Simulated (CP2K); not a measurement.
## Near-edge X-ray absorption of formamide dimer by TDDFT

Wanted: line positions and strengths at the N K and O K edges of formamide dimer.

Program: CP2K 2026.2. Level of theory: linear-response TDDFT with core-valence separation, all-electron GAPW. Results are calculated unless marked as measured.

Report form: the programs' logs are mostly left out.

### Step 1. The starting structure

Bond lengths: N1–C2 1.357 Å, C2–O3 1.223 Å, N4–C5 1.357 Å, C5–O6 1.223 Å, N1–H7 1.009 Å, N1–H8 1.023 Å, C2–H9 1.102 Å, N4–H10 1.009 Å, N4–H11 1.023 Å, C5–H12 1.102 Å. Angles: N1–C2–O3 123.5°, N1–C2–H9 113.0°, O3–C2–H9 123.4°, C2–N1–H7 123.4°, C2–N1–H8 119.2°, H7–N1–H8 117.4°, N4–C5–O6 123.5°, N4–C5–H12 113.0°, O6–C5–H12 123.4°, C5–N4–H10 123.4°, C5–N4–H11 119.2°, H10–N4–H11 117.4°.

### Step 2. Geometry

The start structure is a rough guess, built from the bonding pattern.

run.inp reads:

```
&GLOBAL
  PROJECT mol
  RUN_TYPE GEO_OPT
  PRINT_LEVEL LOW
  PREFERRED_DIAG_LIBRARY SCALAPACK
&END GLOBAL
&MOTION
  &GEO_OPT
    OPTIMIZER BFGS
    MAX_ITER 160
    MAX_FORCE 1.0E-3
    RMS_FORCE 6.0E-4
    MAX_DR 2.0E-2
    RMS_DR 1.0E-2
  &END GEO_OPT
&END MOTION
&FORCE_EVAL
  &DFT
    BASIS_SET_FILE_NAME BASIS_MOLOPT_UZH
    POTENTIAL_FILE_NAME POTENTIAL_UZH
    CHARGE 0
    &MGRID
      CUTOFF 320
      REL_CUTOFF 40
    &END MGRID
    &SCF
      EPS_SCF 1.0E-6
      MAX_SCF 60
    &END SCF
    &XC
      &XC_FUNCTIONAL PBE
      &END XC_FUNCTIONAL
    &END XC
  &END DFT
  &SUBSYS
    &CELL
      ABC 12 12 12
      PERIODIC XYZ
    &END CELL
    &TOPOLOGY
      &CENTER_COORDINATES
      &END CENTER_COORDINATES
    &END TOPOLOGY
    &COORD
      N     1.597800    0.368900   -0.821200
      C     1.671400   -0.964300   -0.579000
      O     0.782100   -1.602200   -0.032200
      N    -1.597800   -0.368900    0.821200
      C    -1.671400    0.964300    0.579000
      O    -0.782100    1.602200    0.032200
      H     2.332700    0.892600   -1.272200
      H     0.759300    0.882000   -0.536800
      H     2.615800   -1.413600   -0.925900
      H    -2.332700   -0.892600    1.272200
      H    -0.759300   -0.882000    0.536800
      H    -2.615800    1.413600    0.925900
    &END COORD
    &KIND N
      BASIS_SET TZV2P-MOLOPT-PBE-GTH-q5
      POTENTIAL GTH-PBE-q5
    &END KIND
    &KIND C
      BASIS_SET TZV2P-MOLOPT-PBE-GTH-q4
      POTENTIAL GTH-PBE-q4
    &END KIND
    &KIND O
      BASIS_SET TZV2P-MOLOPT-PBE-GTH-q6
      POTENTIAL GTH-PBE-q6
    &END KIND
    &KIND H
      BASIS_SET TZV2P-MOLOPT-PBE-GTH-q1
      POTENTIAL GTH-PBE-q1
    &END KIND
  &END SUBSYS
&END FORCE_EVAL
```

The run is started by

```
> OMP_NUM_THREADS=2 cp2k.psmp -i run.inp -o run.out
```

Run time: 2.4 min. Hardware: 2 threads of Arm Neoverse V1, shared host; peak memory 0.99 GiB; 4 min of CPU time.

The optimisation converged. Bond lengths (Å): N1–C2 1.346, C2–O3 1.246, N4–C5 1.346, C5–O6 1.246, N–H 1.013 to 1.043, C–H 1.110.

### Step 3. N K edge, PBEh(45%), aug-cc-pVDZ

These atoms are excited: N1 (bonded to C and 2 H, gives 1 H bond) and N4 (bonded to C and 2 H, gives 1 H bond).

run.inp reads:

```
&GLOBAL
  PROJECT mol
  RUN_TYPE ENERGY
  PRINT_LEVEL LOW
  PREFERRED_DIAG_LIBRARY SCALAPACK
&END GLOBAL
&FORCE_EVAL
  &DFT
    BASIS_SET_FILE_NAME EMSL_BASIS_SETS
    POTENTIAL_FILE_NAME POTENTIAL
    AUTO_BASIS RI_XAS MEDIUM
    CHARGE 0
    &MGRID
      CUTOFF 300
      REL_CUTOFF 50
      NGRIDS 5
    &END MGRID
    &QS
      METHOD GAPW
    &END QS
    &POISSON
      PERIODIC NONE
      PSOLVER WAVELET
    &END POISSON
    &SCF
      SCF_GUESS ATOMIC
      EPS_SCF 1.0E-07
      MAX_SCF 60
    &END SCF
    &XC
      &XC_FUNCTIONAL
        &HYB_GGA_XC_PBEH
          _BETA 0.45
        &END HYB_GGA_XC_PBEH
      &END XC_FUNCTIONAL
      &HF
        FRACTION 0.45
        &MEMORY
          MAX_MEMORY 4800
        &END MEMORY
      &END HF
    &END XC
    &XAS_TDP
      &DONOR_STATES
        DEFINE_EXCITED BY_INDEX
        ATOM_LIST 1 4
        STATE_TYPES 1s 1s
        N_SEARCH 6
        LOCALIZE
      &END DONOR_STATES
      TAMM_DANCOFF T
      N_EXCITED 24
      GRID N 150 200
      &KERNEL
        RI_REGION 3
        &XC_FUNCTIONAL
          &HYB_GGA_XC_PBEH
            _BETA 0.45
          &END HYB_GGA_XC_PBEH
        &END XC_FUNCTIONAL
        &EXACT_EXCHANGE
          FRACTION 0.45
        &END EXACT_EXCHANGE
      &END KERNEL
    &END XAS_TDP
    &LOCALIZE
    &END LOCALIZE
  &END DFT
  &SUBSYS
    &CELL
      ABC 14 14 14
      PERIODIC NONE
    &END CELL
    &TOPOLOGY
      &CENTER_COORDINATES
      &END CENTER_COORDINATES
    &END TOPOLOGY
    &COORD
      N     1.558015    0.366084   -0.839879
      C     1.642142   -0.954032   -0.591267
      O     0.760134   -1.645123   -0.047356
      N    -1.558015   -0.366084    0.839879
      C    -1.642142    0.954032    0.591267
      O    -0.760134    1.645123    0.047356
      H     2.343195    0.840194   -1.270232
      H     0.716896    0.906943   -0.542104
      H     2.594295   -1.417884   -0.923227
      H    -2.343195   -0.840194    1.270232
      H    -0.716896   -0.906943    0.542104
      H    -2.594295    1.417884    0.923227
    &END COORD
    &KIND N
      BASIS_SET aug-cc-pVDZ
      POTENTIAL ALL
    &END KIND
    &KIND C
      BASIS_SET aug-cc-pVDZ
      POTENTIAL ALL
    &END KIND
    &KIND O
      BASIS_SET aug-cc-pVDZ
      POTENTIAL ALL
    &END KIND
    &KIND H
      BASIS_SET aug-cc-pVDZ
      POTENTIAL ALL
    &END KIND
  &END SUBSYS
&END FORCE_EVAL
```

The job ended after 96 s (2 threads; peak memory 2.2 GiB).

192 basis functions. The leading line of an atom is its first one with 35 % of the strongest within 2.5 eV of its lowest line over the strength cut. The first lines with a strength over 0.0015, states within 0.01 eV together:

```tsv
atom	energy (eV)	states	strength, one atom
N1 (bonded to C and 2 H, gives 1 H bond)	397.26	1	0.0244
	398.37	1	0.0145
	400.22	1	0.0017
	400.59	1	0.0053
	400.79	1	0.0025
	401.49	1	0.0022
	401.65	1	0.0042
N4 (bonded to C and 2 H, gives 1 H bond)	397.26	1	0.0244
	398.37	1	0.0145
	400.22	1	0.0017
	400.59	1	0.0053
	400.79	1	0.0025
	401.49	1	0.0022
	401.65	1	0.0042
```

On this uncorrected scale the thresholds (GW2X ionisation energy less its shift, from the run below) lie at N1 401.0 and N4 401.0 eV; lines above them are discretised continuum.

Broadened with Gaussians of full width 0.5 eV, alike atoms added (oscillator strength per eV; rows of zeros left out):

```tsv
E (eV)	sum	N1	N4
396.75	0.005	0.003	0.003
397.00	0.043	0.022	0.022
397.25	0.091	0.046	0.046
397.50	0.048	0.024	0.024
397.75	0.007	0.004	0.004
398.00	0.012	0.006	0.006
398.25	0.046	0.023	0.023
398.50	0.045	0.023	0.023
398.75	0.011	0.006	0.006
399.00	0.001	0.000	0.000
399.75	0.002	0.001	0.001
400.00	0.009	0.004	0.004
400.25	0.017	0.008	0.008
400.50	0.026	0.013	0.013
400.75	0.027	0.014	0.014
401.00	0.013	0.007	0.007
401.25	0.010	0.005	0.005
401.50	0.030	0.015	0.015
401.75	0.044	0.022	0.022
402.00	0.029	0.014	0.014
402.25	0.026	0.013	0.013
402.50	0.047	0.023	0.023
402.75	0.042	0.021	0.021
403.00	0.039	0.020	0.020
403.25	0.042	0.021	0.021
403.50	0.039	0.020	0.020
403.75	0.023	0.012	0.012
404.00	0.015	0.007	0.007
404.25	0.026	0.013	0.013
404.50	0.044	0.022	0.022
```

### Step 4. GW2X correction, N K edge

Changed: GW2X switched on. The orbitals of the earlier run with this functional and basis are copied in, so most of the SCF is skipped.

run.inp, as its differences from that of step 3:

```diff
@@ -25,3 +25,3 @@
     &SCF
-      SCF_GUESS ATOMIC
+      SCF_GUESS RESTART
       EPS_SCF 1.0E-07
@@ -64,2 +64,4 @@
       &END KERNEL
+      &GW2X
+      &END GW2X
     &END XAS_TDP
```

Run time: 32 s. Hardware: 2 threads; peak memory 2.3 GiB; 55 s of CPU time.

The closing ENERGY line (-337.920 Ha) differs from the SCF total energy (-339.498 Ha); it is printed after the GW2X step and isn't used here.

Against PBEh(45%) in aug-cc-pVDZ, the leading lines move by +5.36 eV (N1, to 402.62) and +5.36 eV (N4, to 402.62).

```tsv
atom	GW2X shift (eV)	core ionisation energy (eV)	leading line (eV)	term value (eV)
N1	5.35	406.39	402.62	3.77
N4	5.35	406.39	402.62	3.77
```

### Step 5. O K edge, PBEh(45%), aug-cc-pVDZ

These atoms are excited: O3 (bonded to C, takes 1 H bond) and O6 (bonded to C, takes 1 H bond).

run.inp, as its differences from that of step 4:

```diff
@@ -45,3 +45,3 @@
         DEFINE_EXCITED BY_INDEX
-        ATOM_LIST 1 4
+        ATOM_LIST 3 6
         STATE_TYPES 1s 1s
@@ -52,3 +52,3 @@
       N_EXCITED 24
-      GRID N 150 200
+      GRID O 150 200
       &KERNEL
@@ -64,4 +64,2 @@
       &END KERNEL
-      &GW2X
-      &END GW2X
     &END XAS_TDP
```

Elapsed: 29 s, on 2 threads; peak memory 2.1 GiB.

192 basis functions. The leading line of an atom is its first one with 35 % of the strongest within 2.5 eV of its lowest line over the strength cut. The first lines with a strength over 0.0015, states within 0.01 eV together:

```tsv
atom	energy (eV)	states	strength, one atom
O3 (bonded to C, takes 1 H bond)	527.78	1	0.0335
	531.77	1	0.0017
	533.03	1	0.0030
	533.28	1	0.0033
	534.31	1	0.0023
	535.31	1	0.0025
	535.42	1	0.0126
O6 (bonded to C, takes 1 H bond)	527.78	1	0.0335
	531.77	1	0.0017
	533.03	1	0.0030
	533.28	1	0.0033
	534.31	1	0.0023
	535.31	1	0.0025
	535.42	1	0.0126
```

On this uncorrected scale the thresholds (GW2X ionisation energy less its shift, from the run below) lie at O3 532.5 and O6 532.5 eV; lines above them are discretised continuum.

Broadened with Gaussians of full width 0.5 eV, alike atoms added (oscillator strength per eV; rows of zeros left out):

```tsv
E (eV)	sum	O3	O6
527.25	0.006	0.003	0.003
527.50	0.053	0.027	0.027
527.75	0.124	0.062	0.062
528.00	0.073	0.037	0.037
528.25	0.011	0.006	0.006
530.50	0.001	0.000	0.000
530.75	0.003	0.001	0.001
531.00	0.004	0.002	0.002
531.25	0.003	0.001	0.001
531.50	0.006	0.003	0.003
531.75	0.010	0.005	0.005
532.00	0.008	0.004	0.004
532.25	0.005	0.003	0.003
532.50	0.004	0.002	0.002
532.75	0.006	0.003	0.003
533.00	0.017	0.008	0.008
533.25	0.021	0.011	0.011
533.50	0.012	0.006	0.006
533.75	0.008	0.004	0.004
534.00	0.013	0.006	0.006
534.25	0.019	0.010	0.010
534.50	0.019	0.009	0.009
534.75	0.014	0.007	0.007
535.00	0.016	0.008	0.008
535.25	0.049	0.025	0.025
535.50	0.085	0.042	0.042
535.75	0.075	0.038	0.038
```

### Step 6. GW2X correction, O K edge

Changed: GW2X switched on. The orbitals of the earlier run with this functional and basis are copied in, so most of the SCF is skipped.

run.inp, as its differences from that of step 5:

```diff
@@ -64,2 +64,4 @@
       &END KERNEL
+      &GW2X
+      &END GW2X
     &END XAS_TDP
```

It took 32 s on 2 threads; peak memory 2.3 GiB.

The closing ENERGY line (-337.920 Ha) differs from the SCF total energy (-339.498 Ha); it is printed after the GW2X step and isn't used here.

Against PBEh(45%) in aug-cc-pVDZ, the leading lines move by +4.62 eV (O3, to 532.40) and +4.62 eV (O6, to 532.40).

```tsv
atom	GW2X shift (eV)	core ionisation energy (eV)	leading line (eV)	term value (eV)
O3	4.62	537.10	532.40	4.70
O6	4.62	537.10	532.40	4.70
```

### Step 7. Another functional, N K edge

Changed: functional from PBEh(45%) to PBE0.

run.inp, as its differences from that of step 3:

```diff
@@ -32,3 +32,2 @@
         &HYB_GGA_XC_PBEH
-          _BETA 0.45
         &END HYB_GGA_XC_PBEH
@@ -36,3 +35,3 @@
       &HF
-        FRACTION 0.45
+        FRACTION 0.25
         &MEMORY
@@ -57,3 +56,2 @@
           &HYB_GGA_XC_PBEH
-            _BETA 0.45
           &END HYB_GGA_XC_PBEH
@@ -61,3 +59,3 @@
         &EXACT_EXCHANGE
-          FRACTION 0.45
+          FRACTION 0.25
         &END EXACT_EXCHANGE
```

The job ended after 87 s (2 threads; peak memory 2.2 GiB).

Against PBEh(45%) in aug-cc-pVDZ, the leading lines move by -7.25 eV (N1, to 390.01) and -7.25 eV (N4, to 390.01); the strength of N1's goes from 0.0244 to 0.0184. The next line of N1 over the strength cut lies 0.88 eV higher, against 1.11.

### Step 8. Another basis, N K edge

Changed: basis from aug-cc-pVDZ to 6-31G*.

run.inp, as its differences from that of step 3:

```diff
@@ -92,3 +92,3 @@
     &KIND N
-      BASIS_SET aug-cc-pVDZ
+      BASIS_SET 6-31G*
       POTENTIAL ALL
@@ -96,3 +96,3 @@
     &KIND C
-      BASIS_SET aug-cc-pVDZ
+      BASIS_SET 6-31G*
       POTENTIAL ALL
@@ -100,3 +100,3 @@
     &KIND O
-      BASIS_SET aug-cc-pVDZ
+      BASIS_SET 6-31G*
       POTENTIAL ALL
@@ -104,3 +104,3 @@
     &KIND H
-      BASIS_SET aug-cc-pVDZ
+      BASIS_SET 6-31G*
       POTENTIAL ALL
```

Run time: 48 s. Hardware: 2 threads; peak memory 1.5 GiB; 73 s of CPU time.

Against PBEh(45%) in aug-cc-pVDZ, the leading lines move by +0.19 eV (N1, to 397.45) and +0.19 eV (N4, to 397.45). The next line of N1 over the strength cut lies 1.76 eV higher, against 1.11.

```tsv
atom	energy (eV)	states	strength, one atom
N1 (bonded to C and 2 H, gives 1 H bond)	397.45	1	0.0237
	399.21	1	0.0264
	401.98	1	0.0080
	402.85	1	0.0251
N4 (bonded to C and 2 H, gives 1 H bond)	397.45	1	0.0237
	399.21	1	0.0264
	401.98	1	0.0080
	402.85	1	0.0251
```

### Step 9. Another functional, O K edge

Changed: functional from PBEh(45%) to PBEh(60%).

run.inp, as its differences from that of step 5:

```diff
@@ -25,3 +25,3 @@
     &SCF
-      SCF_GUESS RESTART
+      SCF_GUESS ATOMIC
       EPS_SCF 1.0E-07
@@ -32,3 +32,3 @@
         &HYB_GGA_XC_PBEH
-          _BETA 0.45
+          _BETA 0.60
         &END HYB_GGA_XC_PBEH
@@ -36,3 +36,3 @@
       &HF
-        FRACTION 0.45
+        FRACTION 0.6
         &MEMORY
@@ -57,3 +57,3 @@
           &HYB_GGA_XC_PBEH
-            _BETA 0.45
+            _BETA 0.60
           &END HYB_GGA_XC_PBEH
@@ -61,3 +61,3 @@
         &EXACT_EXCHANGE
-          FRACTION 0.45
+          FRACTION 0.6
         &END EXACT_EXCHANGE
```

It took 92 s on 2 threads; peak memory 2.2 GiB; 2.6 min of CPU time.

Against PBEh(45%) in aug-cc-pVDZ, the leading lines move by +5.89 eV (O3, to 533.67) and +5.89 eV (O6, to 533.67); the strength of O3's goes from 0.0335 to 0.0384. The next line of O3 over the strength cut lies 5.10 eV higher, against 3.99.

### Step 10. Another basis, O K edge

Changed: basis from aug-cc-pVDZ to 6-31G*. The orbitals of the earlier run with this functional and basis are copied in, so most of the SCF is skipped.

run.inp, as its differences from that of step 5:

```diff
@@ -92,3 +92,3 @@
     &KIND N
-      BASIS_SET aug-cc-pVDZ
+      BASIS_SET 6-31G*
       POTENTIAL ALL
@@ -96,3 +96,3 @@
     &KIND C
-      BASIS_SET aug-cc-pVDZ
+      BASIS_SET 6-31G*
       POTENTIAL ALL
@@ -100,3 +100,3 @@
     &KIND O
-      BASIS_SET aug-cc-pVDZ
+      BASIS_SET 6-31G*
       POTENTIAL ALL
@@ -104,3 +104,3 @@
     &KIND H
-      BASIS_SET aug-cc-pVDZ
+      BASIS_SET 6-31G*
       POTENTIAL ALL
```

The job ended after 12 s (2 threads; peak memory 1.4 GiB; 18 s of CPU time).

Against PBEh(45%) in aug-cc-pVDZ, the leading lines move by +0.07 eV (O3, to 527.85) and +0.07 eV (O6, to 527.85). The next line of O3 over the strength cut lies 5.25 eV higher, against 3.99.

```tsv
atom	energy (eV)	states	strength, one atom
O3 (bonded to C, takes 1 H bond)	527.85	1	0.0338
	533.10	1	0.0072
	533.70	1	0.0033
	534.21	1	0.0080
O6 (bonded to C, takes 1 H bond)	527.85	1	0.0338
	533.10	1	0.0072
	533.70	1	0.0033
	534.21	1	0.0080
```

### Step 11. The N K edge level by level

```tsv
level	exact exchange (%)	N1 (eV)	N4 (eV)
PBE0	25	390.01	390.01
PBEh(45%)	45	397.26	397.26
PBEh(45%) + GW2X	45	402.62	402.62
```

Leading lines.

### Step 12. The O K edge level by level

```tsv
level	exact exchange (%)	O3 (eV)	O6 (eV)
PBEh(45%)	45	527.78	527.78
PBEh(60%)	60	533.67	533.67
PBEh(45%) + GW2X	45	532.40	532.40
```

Leading lines.

### Step 13. Outcome

| Item | Value |
| --- | --- |
| N 1s ionisation energy, PBEh(45%) + GW2X | N1 406.39 and N4 406.39 eV |
| O 1s ionisation energy, PBEh(45%) + GW2X | O3 537.10 and O6 537.10 eV |
| N K edge, leading lines, PBEh(45%) + GW2X | N1 402.62 eV and N4 402.62 eV |
| O K edge, leading lines, PBEh(45%) + GW2X | O3 532.40 eV and O6 532.40 eV |

What this shows: At the N K edge the leading line of N1 moves from 390.0 eV (PBE0) to 397.3 eV (PBEh(45%)); with GW2X it lies at 402.6 eV (PBEh(45%)). At PBEh(45%) + GW2X the leading lines run from N1 (bonded to C and 2 H, gives 1 H bond) to N4 (bonded to C and 2 H, gives 1 H bond) over 0.00 eV. At the O K edge the leading line of O3 moves from 527.8 eV (PBEh(45%)) to 533.7 eV (PBEh(60%)); with GW2X it lies at 532.4 eV (PBEh(45%)). At PBEh(45%) + GW2X the leading lines run from O3 (bonded to C, takes 1 H bond) to O6 (bonded to C, takes 1 H bond) over 0.00 eV. Lines are vertical, at one geometry, with no vibrational structure. GW2X ionisation energies and lines can be off by 1 to 2 eV either way, and a good line position may hide errors that cancel. These values hold no scalar relativity, about 0.2 eV for N 1s. Rydberg lines, and the discretised continuum above threshold, depend on the basis and the box. This is one low-energy arrangement of the cluster, relaxed without a dispersion correction; others exist.

[Logs are printed without paths, hosts, clocks, repeated set-up lines and the standing remarks that a program may print on its own settings, such as how far it seeks lower states.]

[Hosts, paths, dates, database ids (printed as entryN), source tags and the programs' standing remarks are cut or masked in the printed files.]
